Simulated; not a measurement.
# λ, α²F and ρ(T) of AlFe in the B2 ordering, part 4 of 6

Each step names its level of theory.

So far, resistivity at 300 K (μΩ cm): step 5 (resistivity: q 2×2×2, k 6×6×6, scattering 8×8×8) 11.1; step 6 (k-mesh 8×8×8, scattering mesh 12×12×12) 11.7. Also log mean phonon energy ħω_log, spin up (meV): step 5 21.2; step 6 17.8.

The structure was built from a prototype and need not be the compound's stable phase.

### Step 7. Resistivity: 0.3 holes added a cell on a uniform background

Level of this step: DFT PBE, scalar-relativistic, plane waves, PAW.

Added charge moves the Fermi level through the bands.

Input file input.yaml:

```yaml
crystal:
  lattice:
    - [2.8752655052, 0.0, 0.0]
    - [0.0, 2.8752655052, 0.0]
    - [0.0, 0.0, 2.8752655052]
  atoms:
    - { symbol: Al, position: [0.0, 0.0, 0.0] }
    - { symbol: Fe, position: [0.5, 0.5, 0.5], spin: 0.86 }
total_charge: 0.3
kpoints:
  mp_grid: { grid: [6, 6, 6] }
hamiltonian:
  xc: pbe
scf:
  occupations: { method: gaussian, width: 0.15 }
output:
  eigenvalues: true
  populations: true
magnetization:
  spin_polarized: true
phonons:
  method: dfpt
  qmesh: [2, 2, 2]
  temperatures: { t_max: 1000, t_step: 50 }
  qpath:
    path:
      - [[0.0, 0.0, 0.0], [0.0, 0.5, 0.0], [0.5, 0.5, 0.0], [0.0, 0.0, 0.0], [0.5, 0.5, 0.5], [0.0, 0.5, 0.0]]
      - [[0.5, 0.5, 0.5], [0.5, 0.5, 0.0]]
    npoints: 10
  electrical_resistivity:
    mesh: [8, 8, 8]
    temperatures: [20.0, 50.0, 77.0, 100.0, 150.0, 200.0, 300.0, 400.0, 600.0, 800.0]
  electron_occupations: "off"
```

Run with:

```
$ dft run input.yaml --threads 4 --pin off --max-ram 8192MiB --backend cpu --events-out ev --progress --plain --runs-dir out
```

Numbers of over 12 decimals in the logs are rounded to 6 here.

The log of the run:

```text
[the first part of the log is left out]
  E_aug_tail   = 0.000783  (compensation charges beyond the density's cutoff)
  E_ewald      = -2075.535215
  E_smearing   = -0.038269  (= −TS)
  E_closure    = -0.000000  (closes the sum)
  E_deformation_potential = 7.249577  (in the stress; not in F)
  Σ components = -5022.825023   (vs F -5022.825023, Δ=0.00e0)
--- Band table (eV; the first three rows and the last of 40) ---
  k-point 0 ↑: bands = ["-73.1574", "-39.1948", "-39.1948", "-39.1948", "3.7734", "11.3310", "11.3310", "13.2162", "13.2162", "13.2162", "20.5004", "20.5004", "20.5004", "23.3894"]
  k-point 1 ↑: bands = ["-73.1562", "-39.2095", "-39.1936", "-39.1936", "4.2916", "11.2736", "11.4654", "12.9668", "12.9668", "13.2441", "17.6340", "21.1976", "21.1976", "23.2872"]
  k-point 2 ↑: bands = ["-73.1540", "-39.2387", "-39.1913", "-39.1913", "5.7867", "10.3484", "11.7518", "12.5336", "12.5336", "13.3005", "15.1594", "22.9912", "22.9912", "23.0385"]
  k-point 19 ↓: bands = ["-71.9784", "-38.1025", "-38.1025", "-38.1025", "10.9041", "10.9041", "10.9041", "14.9143", "14.9143", "17.1803", "17.1803", "17.1803", "18.4214", "20.4295"]
--- Phonons (Γ-DFPT): 2 representative perturbations + reference (Σ response iterations 14) ---
  ASR residual: 1.355e-4 → 0.000e0 eV/Å²; symmetrization residual: 3.716e-11 eV/Å²
  ASR residual per site (eV/Å²): 1.35e-4 1.17e-4
  Γ frequencies (cm⁻¹): 0.00 0.00 0.00 352.91 352.91 352.91
--- Phonons (arbitrary-q DFPT): 4 irreducible q on the 2×2×2 mesh ---
  q = [0.0000, 0.0000, 0.0000] (star 1, of the zone-centre solve; hermiticity 8.90e-12, symmetrization 1.28e-12): -0.00 -0.00 -0.00 352.91 352.91 352.91
  q = [0.0000, 0.0000, -0.5000] (star 3, 4 solved perturbations in 208 linear systems a pass and spin channel, the states on 64 of 216 k-point pairs; hermiticity 2.25e-13, symmetrization 7.58e-13): 189.25 222.12 222.12 230.84 261.80 261.80
  q = [0.0000, -0.5000, -0.5000] (star 3, 4 solved perturbations in 208 linear systems a pass and spin channel, the states on 64 of 216 k-point pairs; hermiticity 2.79e-8, symmetrization 1.28e-13): -56.45 -56.45 263.52 294.93 388.84 388.84
  q = [-0.5000, -0.5000, -0.5000] (star 1, 2 solved perturbations in 40 linear systems a pass and spin channel, the states on 40 of 216 k-point pairs; hermiticity 8.94e-13, symmetrization 7.77e-13): 170.10 170.10 170.10 327.47 327.47 327.47
  sum rule: each row above includes the acoustic sum rule's correction from the zone centre's row sums; it moved no ω² by more than (1.17 cm⁻¹)²
  mesh force constants: q→R imaginary residual 3.15e-17; ASR residual 1.355e-4 → 0.000e0 eV/Å²; symmetrization residual 1.243e-14 eV/Å²
  interpolated dispersion: 62 rows × 6 modes
  density of states and harmonic sums: on the 22×22×22 q-mesh, interpolated from the force constants of a 2×2×2 supercell (no non-analytic term)
  largest difference from the sums on the solved wave vectors: F 2.00e-1 eV, S 2.79e-4 and C_V 7.89e-5 eV/K
  zero-point energy: 0.085731 eV/cell   skipped modes (ω ≤ 0): 87, of them read as no rigid motion or as one in doubt: 84 (2.113e-1 modes/cell left out, lowest -65.79 cm⁻¹)   left out of the sums: 3.53e-2 of the cell's modes: C_V's classical limit lies that fraction below 3 k_B per atom; for a crystal, a wire or a layer, F and S can be off by more, and a phonons.interpolated_qmesh denser along its periods is the remedy for the sampling
--- Löwdin populations: 2 sites ---
  site symbol       q [e]    m [muB]
     0     Al      3.0211    -0.0751
     1     Fe     15.5417     1.0903
  spilling = 0.007335 (of n_electrons = 18.700000)
Error: electrical resistivity: the mode of lowest frequency at the wavevector [0.0000, 0.2500, 0.2500] is imaginary, -66.17 cm⁻¹ (written negative): the force constants describe an unstable lattice; relax the structure, enlarge phonons.supercell (under dfpt, kpoints.mp_grid), or, with a block electrical_resistivity or superconductivity, name a file of force constants under which the crystal is stable (phonons.electron_phonon_force_constants)
The harmonic force constants that this run solved are whole in <dir>
```

It took 9.8 s on 4 threads of Arm Neoverse V2, shared host; peak memory 0.59 GiB.

The run ended with an error.

The program's message: “electrical resistivity: the mode of lowest frequency at the wavevector [0.0000, 0.2500, 0.2500] is imaginary, -66.17 cm⁻¹ (written negative): the force constants describe an unstable lattice; relax th …”

The run stops because a mode is imaginary on the scattering mesh, where no scattering rate is defined; denser k meshes, other smearings and, between solved wavevectors, finer q meshes show whether the instability is real.

### Step 8. Tight relaxation (PBE+D3(BJ), PAW)

The cell is relaxed again with the dispersion correction; in a dense metal this tests the correction and need not improve the cell.

This step: DFT PBE+D3(BJ), scalar-relativistic, plane waves, PAW.

input.yaml, the sections that differ from step 7:

```yaml
kpoints:
  mp_grid: { grid: [10, 10, 10] }
hamiltonian:
  xc: pbe
  dispersion: d3bj
output:
  forces: true
  stress: true
  eigenvalues: true
  populations: true
relax:
  adjacent_minimum: "off"
  f_tol: 0.001
  max_steps: 60
  cell: { stress_tol: 0.01 }
# crystal, scf, magnetization: as in step 7
# total_charge: removed
# phonons: removed
```

The log of the run:

```text
[the first part of the log is left out]
  E_ewald      = -2097.554535
  E_disp       = -0.829504  (pairwise vdW)
  E_smearing   = -0.023577  (= −TS)
  E_closure    = 0.000000  (closes the sum)
  Σ components = -5019.450532   (vs F -5019.450532, Δ=0.00e0)
[...]
--- Stress (GPa, compression-positive) ---
        0.000062      -0.000000      -0.000000
       -0.000000       0.000062       0.000000
       -0.000000       0.000000       0.000062
  P = ⅓ Tr σ = 0.0001 GPa (0.001 kbar)
--- Band table (eV; the first three rows and the last of 112) ---
[...]
--- Relaxed structure (5 steps of the walk, 5 accepted, 2 SCFs on fresh bases) ---
[...]
cell:  # Å, volume = 23.0295 Å³
    - [2.845082, 0, 0]
    - [0, 2.845082, 0.0]
    - [0, 0.0, 2.845082]
  atoms:
    - { symbol: Al, position: [0, 0, 0] }
    - { symbol: Fe, position: [0.5, 0.5, 0.5] }
--- Löwdin populations: 2 sites ---
  site symbol       q [e]    m [muB]
     0     Al      3.1305    -0.0617
     1     Fe     15.7117     0.7733
  spilling = 0.008309 (of n_electrons = 19.000000)
```

Run time: 5.2 s. Hardware: 4 threads; peak memory 0.32 GiB; 17 s of CPU time.

Step by step:

```
step  energy less that of the first step (eV)  largest force component (eV/Å)  pressure (GPa)  volume (Å³)
   1                                   0.0000                          0.0000           -5.56        23.77
   2                                  -0.0116                          0.0000           -2.12        23.30
   3                                  -0.0135                          0.0000            0.11        23.02
   4                                  -0.0135                          0.0000            0.00        23.03
   5                                  -0.0132                          0.0000           -0.02        23.03
   6                                  -0.0132                          0.0000            0.00        23.03
   7                                  -0.0132                          0.0000            0.00        23.03
```

The log counts 2 steps on a newly chosen plane-wave basis, not all of them marked here; energy and pressure can jump at such steps.

```
conventional cell, symmetrised  before  after  change
                         a (Å)   2.875  2.845  -1.0 %
                         b (Å)   2.875  2.845  -1.0 %
                         c (Å)   2.875  2.845  -1.0 %
              volume (Å³/atom)   11.89  11.51  -3.1 %
```

The relaxed structure:

```
Al Fe
1.0
     2.84508    0.00000    0.00000
     0.00000    2.84508    0.00000
     0.00000    0.00000    2.84508
Al Fe
1 1
Direct
  0.00000 0.00000 0.00000
  0.50000 0.50000 0.50000
```

Numbers from this step:

| Property | Result |
| --- | --- |
| magnetization | 0.7146 μB |
| absolute magnetization | 0.8122 μB |
| site moments | -0.02632, 0.7422 μB |
| pressure | 6.22e-5 GPa |
| volume per atom | 11.51 Å³ |

The largest force is now zero by symmetry and the largest stress component 6.2e-5 GPa, small enough for phonons.

### Step 9. Resistivity: D3(BJ) dispersion

A dispersion correction changes the cell and the soft modes.

Input file input.yaml:

```yaml
crystal:
  lattice:
    - [2.8450820736, 0.0, 0.0]
    - [0.0, 2.8450820736, 0.0]
    - [0.0, 0.0, 2.8450820736]
  atoms:
    - { symbol: Al, position: [0.0, 0.0, 0.0] }
    - { symbol: Fe, position: [0.5, 0.5, 0.5], spin: 0.82 }
kpoints:
  mp_grid: { grid: [6, 6, 6] }
hamiltonian:
  xc: pbe
  dispersion: d3bj
scf:
  occupations: { method: gaussian, width: 0.15 }
output:
  eigenvalues: true
  populations: true
magnetization:
  spin_polarized: true
phonons:
  method: dfpt
  qmesh: [2, 2, 2]
  temperatures: { t_max: 1000, t_step: 50 }
  qpath:
    path:
      - [[0.0, 0.0, 0.0], [0.0, 0.5, 0.0], [0.5, 0.5, 0.0], [0.0, 0.0, 0.0], [0.5, 0.5, 0.5], [0.0, 0.5, 0.0]]
      - [[0.5, 0.5, 0.5], [0.5, 0.5, 0.0]]
    npoints: 10
  electrical_resistivity:
    mesh: [8, 8, 8]
    temperatures: [20.0, 50.0, 77.0, 100.0, 150.0, 200.0, 300.0, 400.0, 600.0, 800.0]
  electron_occupations: "off"
```

The log of the run:

```text
[...]
Crystal: 2 atoms, lattice volume = 23.029 Å³
Basis set: ecut = 420 eV, 461 PW (Γ), exchange–correlation on 40×40×40 points (8 copies of the dense FFT grid, shifted against one another)
Bands: 14, of which v1, the nominal top of the filled ones, is band 10 counted from 1 (9 counted from 0)
Symmetry: 48 space group operations
[...]
k-points: 20 of 216
[...]
Starting moments: Σ|m| = 0.82 μB on 1 of 2 sites
[...]
SCF 1 converged in 11 iterations: F = -5019.460836 eV  dr2 = 3.31e-10
[...]
SCF iter   6: F=-5019.460836 eV  HF=-5019.460836 eV  |F-HF|=3.64e-12  |Δ(HF+E_count)|=  3.64e-12  Δρ=6.65e-8 (↑3.89e-8 ↓6.65e-8)  dr2=2.20e-12  dr2_m=5.46e-14  M=0.715 μB ∫|m|=0.792 μB  ethr=1.00e-12  ⟨swp⟩=3.1  Hψ=1876  notcnv=0
SCF 2 converged in 6 iterations: F = -5019.460836 eV  dr2 = 2.20e-12
[...]
SCF iter   3: F=-5019.460836 eV  HF=-5019.460836 eV  |F-HF|=0.00e0  |Δ(HF+E_count)|=  1.16e-10  Δρ=4.81e-8 (↑3.13e-8 ↓4.81e-8)  dr2=1.62e-12  dr2_m=2.72e-14  M=0.715 μB ∫|m|=0.792 μB  ethr=1.00e-12  ⟨swp⟩=1.0  Hψ=1284  notcnv=0
SCF 3 converged in 3 iterations: F = -5019.460836 eV  dr2 = 1.62e-12
[...]
SCF iter   6: F=-5019.460836 eV  HF=-5019.460836 eV  |F-HF|=3.64e-12  |Δ(HF+E_count)|=  3.64e-12  Δρ=6.62e-8 (↑3.84e-8 ↓6.62e-8)  dr2=2.18e-12  dr2_m=5.51e-14  M=0.715 μB ∫|m|=0.792 μB  ethr=1.00e-12  ⟨swp⟩=1.0  Hψ=1283  notcnv=0
SCF 4 converged in 6 iterations: F = -5019.460836 eV  dr2 = 2.18e-12
[...]
SCF converged after 6 iterations
Magnetization: 0.7147 μB (9.8573 up, 9.1427 down)
Absolute magnetization: 0.7918 μB (∫|ρ↑−ρ↓|, with the PAW one-centre terms)
[...]
Per-site moments (μB) at R_I (Å): [(-0.020521, 1.016364), (0.729924, 1.016364)]
Free energy (F): -5019.460836 eV
[...]
Internal energy: -5019.440004 eV  (E = F + TS)
E sigma→0 (E₀):  -5019.450420 eV
Entropy (-TS):   -0.020831 eV (-10.416 meV/atom)
Fermi energy:    14.528290 eV
[...]
--- Band table (eV; the first three rows and the last of 40) ---
  k-point 0 ↑: bands = [... 6 lower, 11.9699, 14.1607, 14.1607, 14.1607, 21.0752, 21.0752, 21.0752, 24.0278]
  k-point 1 ↑: bands = [... 6 lower, 12.1234, 13.8752, 13.8752, 14.1925, 18.2814, 21.8077, 21.8077, 23.8663]
  k-point 2 ↑: bands = [... 6 lower, 12.4541, 13.3888, 13.3888, 14.2568, 15.9970, 23.4784, 23.6530, 23.6530]
  k-point 19 ↓: bands = [... 6 lower, 11.2502, 15.6092, 15.6092, 17.6180, 17.6180, 17.6180, 19.0604, 21.1405]
[...]
ASR residual: 1.307e-4 → 0.000e0 eV/Å²; symmetrization residual: 1.105e-11 eV/Å²
  pairwise dispersion correction: d3bj (s6 = 1.0, s8 = 0.7875, a1 = 0.4289, a2_bohr = 4.4407), with the weights of each atom's references fixed at the reference crystal's, and the forces and stress that the weights' published response gives there kept as a pressure on the atom's counted neighbours (hamiltonian.dispersion)
  ASR residual per site (eV/Å²): 1.31e-4 6.40e-5
  Γ frequencies (cm⁻¹): 0.00 0.00 0.00 362.99 362.99 362.99
--- Phonons (arbitrary-q DFPT): 4 irreducible q on the 2×2×2 mesh ---
[...]
interpolated dispersion: 62 rows × 6 modes
[...]
--- Electrical resistivity: potentials and phonons of a 2×2×2 supercell ---
[...]
at the Fermi level of each mesh (of a tensor a third of its trace):
[...]
8×8×8     up              0.2244              2.8951    0.0844    0.1117          22.618
          8×8×8   down              1.9955              4.8141    0.7092    0.7120          21.711
          4×4×4     up              0.2222              2.7395    0.1123    0.1758          23.353
          4×4×4   down              1.7430              3.5212    0.5225    0.7221          22.354
  resistivity on the deck's mesh, µΩ·cm:
[...]
20.00     3.3958e-3              no     3.3958e-3     3.3958e-3     3.3958e-3       6.9502e-3         5.0200e-3
     50.00     2.0398e-1              no     2.0397e-1     2.0398e-1     2.0398e-1       3.3914e-1         2.3556e-1
     77.00     8.1836e-1              no     8.1836e-1     8.1836e-1     8.1837e-1        1.1367e0         8.3317e-1
    100.00      1.5923e0              no      1.5923e0      1.5923e0      1.5923e0        2.0136e0          1.5380e0
    150.00      3.5701e0              no      3.5701e0      3.5701e0      3.5701e0        4.1133e0          3.3021e0
    200.00      5.5958e0              no      5.5958e0      5.5958e0      5.5958e0        6.2408e0          5.1078e0
    300.00      9.4747e0              no      9.4747e0      9.4747e0      9.4747e0        1.0404e1          8.5854e0
    400.00      1.3191e1              no      1.3191e1      1.3191e1      1.3191e1        1.4505e1          1.1932e1
    600.00      2.0487e1              no      2.0487e1      2.0487e1      2.0487e1        2.2882e1          1.8519e1
    800.00      2.7887e1              no      2.7887e1      2.7886e1      2.7887e1        3.1974e1          2.5201e1
[...]
vibrations of 8 cells: unjudged by the run; compare a larger repeat
[...]
--- Löwdin populations: 2 sites ---
  site symbol       q [e]    m [muB]
     0     Al      3.1262    -0.0405
     1     Fe     15.7099     0.7564
  spilling = 0.008628 (of n_electrons = 19.000000)
```

Elapsed: 23 s, on 4 threads; peak memory 0.57 GiB; 76 s of CPU time.

Numbers from this step:

| Item | Value |
| --- | --- |
| magnetization | 0.7147 μB |
| absolute magnetization | 0.7918 μB |
| site moments | -0.02052, 0.7299 μB |
| zero point energy | 0.09920 eV/cell |
| highest frequency, solved or plainly interpolated | 408.2 cm⁻¹ |
| Debye temperature (second moment) | 524 K |
| resistivity at 300 K | 9.475 μΩ cm |
| resistivity times mean free path | 6.075, 6.075, 6.075 × 10⁻¹⁶ Ω m² (xx, yy, zz) |
| coupling λ by branch | 0.272, 0.193, 0.0796, 0.0438, 0.0259, 0.032 (branches by rank of frequency) |
| coupling constant λ, spin up | 0.08444 |
| coupling constant λ, spin down | 0.7092 |
| log mean phonon energy ħω_log, spin up | 22.62 meV |
| log mean phonon energy ħω_log, spin down | 21.71 meV |
| density of states at the Fermi level, spin up | 0.2244 states/eV a spin and cell |
| density of states at the Fermi level, spin down | 1.995 states/eV a spin and cell |
| transport coupling constant λ_tr, spin up | 0.1117, 0.1117, 0.1117 (xx, yy, zz) |

One curve a spin channel. Eliashberg function α²F against phonon energy:

```
phonon energy (meV)   α²F up  α²F tr up  α²F down  α²F tr down
                2.5        0          0    8.2e-5            0
                5.0   2.1e-4     1.0e-4    8.9e-4       3.7e-4
                7.5  0.00214     9.9e-4    0.0126      0.00632
               10.0  0.00478    0.00308    0.0245       0.0184
               12.5   0.0127     0.0116    0.0807       0.0849
               15.0   0.0187     0.0210     0.200        0.212
               17.5   0.0283     0.0377     0.380        0.395
               20.0   0.0354     0.0495     0.393        0.434
               22.5   0.0532     0.0812     0.519        0.536
               25.0   0.0548     0.0866     0.354        0.353
               27.5   0.0390     0.0577     0.178        0.185
               30.0   0.0150     0.0232     0.247        0.243
               32.5  0.00311    0.00518    0.0664       0.0721
               35.0        0          0    9.7e-5       9.7e-5
               37.5   0.0148     0.0210     0.112       0.0800
               40.0   0.0342     0.0402     0.206        0.156
               42.5   0.0413     0.0509     0.212        0.175
               45.0   0.0480     0.0612     0.189        0.184
               47.5   0.0111     0.0180     0.135        0.146
               50.0   5.2e-4     8.4e-4    0.0113      0.00917
```

By its own test the run is not converged in the mesh. λ = 0.646 and 9.47 μΩ cm at 300 K, against 0.703 and 11.1 in the run with q 2×2×2, k 6×6×6, scattering 8×8×8 (-8.1 % and -14.5 %). The run's own test puts 87 % between its two finest meshes on the component of the resistivity at 300 K that moves most, more than that change; on the next coarser mesh the mean ρ changes by -11.1 % between the two runs, against -14.5 % on the finest. By the run's own test λ of one spin channel moves by 33 % between its two finest scattering meshes.

(Part 4 of 6 ends here.)

[Logs are printed without paths, hosts, clocks, repeated set-up lines and the standing remarks that a program may print on its own settings, such as how far it seeks lower states.]

[Hosts, paths, dates, database ids (printed as entryN), source tags and the programs' standing remarks are cut or masked in the printed files.]
